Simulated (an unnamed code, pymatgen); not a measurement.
**Powder pattern of K3F**

```cif
data_sample
_cell_length_a 11.16993
_cell_length_b 11.16993
_cell_length_c 3.67730
_cell_angle_alpha 90.0000
_cell_angle_beta 90.0000
_cell_angle_gamma 120.0000
_space_group_name_H-M_alt 'P6_3/mmc'
_space_group_IT_number 194
loop_
_space_group_symop_operation_xyz
  'x,y,z'
  '-x,-y,-z'
  'x-y,x,z+1/2'
  '-x+y,-x,-z+1/2'
  '-y,x-y,z'
  'y,-x+y,-z'
  '-x,-y,z+1/2'
  'x,y,-z+1/2'
  '-x+y,-x,z'
  'x-y,x,-z'
  'y,-x+y,z+1/2'
  '-y,x-y,-z+1/2'
  '-y,-x,-z+1/2'
  'y,x,z+1/2'
  '-x,-x+y,-z'
  'x,x-y,z'
  '-x+y,y,-z+1/2'
  'x-y,-y,z+1/2'
  'y,x,-z'
  '-y,-x,z'
  'x,x-y,-z+1/2'
  '-x,-x+y,z+1/2'
  'x-y,-y,-z'
  '-x+y,y,z'
loop_
_atom_site_label
_atom_site_type_symbol
_atom_site_fract_x
_atom_site_fract_y
_atom_site_fract_z
_atom_site_occupancy
  K1 K 0.22869 0.45738 0.250000 1
  F1 F 0.333333 0.666667 0.750000 1
```

A made-up structure: cell and coordinates come from a r2SCAN relaxation of a made-up starting structure.

Give the powder pattern for Cu Kα (mean) X-rays, λ = 1.54184 Å, 2θ from 5° to 45° (lines of intensity 1 or more; no thermal factor).

```tsv
2θ (°)	d (Å)	I	hkl
9.142	9.6734	100.0	100
15.868	5.5850	16.6	110
18.343	4.8367	40.1	200
24.345	3.6562	42.5	210
25.921	3.4373	32.0	101
27.665	3.2245	7.8	300
30.538	2.9273	26.3	201
33.398	2.6829	18.3	310
34.595	2.5928	9.0	211
37.082	2.4244	44.9	301
37.178	2.4184	13.0	400
41.672	2.1674	40.1	311
44.858	2.0206	1.2	401
```

The strongest lines are 100 at 9.14°, 301 at 37.08° and 210 at 24.34°. These are simulated lines (pymatgen; kinematic powder X-ray diffraction, neutral independent atoms without anomalous dispersion, Lorentz-polarisation factor of an unpolarised beam without monochromator).

Intensity goes as |F|² × multiplicity × Lorentz-polarisation factor, with F = Σ f exp(−B s²) × Σ exp 2πi(hx + ky + lz) over the elements, s = sin θ/λ (f in electrons):

| hkl | s (Å⁻¹) | K: f·T × phase sum | F: f·T × phase sum | abs F | m | LP | I |
| --- | --- | --- | --- | --- | --- | --- | --- |
| 100 | 0.052 | 18.15 × (-1.39) | 8.80 × (-1.00) | 34.1 | 6 | 311.9 | 100.0 |
| 201 | 0.171 | 14.60 × (-2.08) | 7.20 × (-1.73) | 42.8 | 12 | 26.0 | 26.3 |
| 110 | 0.090 | 17.05 × (0.44) | 8.43 × (2.00) | 24.3 | 6 | 102.0 | 16.6 |

For 100, |F| is 27 % of what all atoms in phase would give; for 110 it is 20 %.

Predict the lines for neutrons of λ = 1.1545 Å, 0° to 40° (lines of intensity 1 or more), with isotropic B of 0.95 Å² (K) and 1.33 Å² (F).

| 2θ (°) | d (Å) | I | hkl |
| --- | --- | --- | --- |
| 6.842 | 9.6734 | 100.0 | 100 |
| 11.865 | 5.5850 | 47.4 | 110 |
| 13.709 | 4.8367 | 38.8 | 200 |
| 18.168 | 3.6562 | 9.4 | 210 |
| 19.336 | 3.4373 | 1.8 | 101 |
| 22.746 | 2.9273 | 45.9 | 201 |
| 23.860 | 2.7925 | 4.8 | 220 |
| 24.849 | 2.6829 | 25.1 | 310 |
| 25.728 | 2.5928 | 33.6 | 211 |
| 27.549 | 2.4244 | 36.5 | 301 |
| 27.619 | 2.4184 | 5.8 | 400 |
| 30.153 | 2.2192 | 4.2 | 320 |
| 30.893 | 2.1674 | 76.3 | 311 |
| 31.740 | 2.1109 | 7.6 | 410 |
| 33.200 | 2.0206 | 7.9 | 401 |
| 36.127 | 1.8617 | 30.2 | 330 |
| 36.595 | 1.8386 | 10.4 | 002 |
| 36.759 | 1.8307 | 1.9 | 411 |
| 36.814 | 1.8281 | 6.5 | 420 |
| 37.274 | 1.8063 | 6.2 | 102 |
| 38.602 | 1.7464 | 8.1 | 112 |
| 38.811 | 1.7374 | 7.8 | 510 |
| 39.251 | 1.7187 | 8.8 | 202 |
| 39.406 | 1.7122 | 9.4 | 501 |

The strongest lines are 100 at 6.84°, 311 at 30.89° and 110 at 11.87°. These are simulated lines (pymatgen; kinematic powder neutron diffraction, constant wavelength, bound coherent scattering lengths of natural elements, Lorentz factor 1/(sin² θ cos θ), nuclear scattering alone).

Scattering powers: K Z = 19, b = 3.67 fm and F Z = 9, b = 5.654 fm.

Wall times of the underlying runs (K3F), all on 4 threads of Intel Xeon Platinum 8581C at 2.10GHz (Emerald Rapids), shared host:

| program | run | level | atoms | k-mesh | cutoff | wall time |
| --- | --- | --- | --- | --- | --- | --- |
| pymatgen | X-ray powder pattern | – | – | – | – | 1.5 s |
| pymatgen | neutron powder pattern | – | – | – | – | 1.4 s |
| unnamed code | cell relaxation | r2SCAN | 8 | 4×4×4 | 500 eV | 2.5 min |

[Logs are printed without paths, hosts, clocks, repeated set-up lines and the standing remarks that a program may print on its own settings, such as how far it seeks lower states.]

[A formula made up here can match a known compound.]
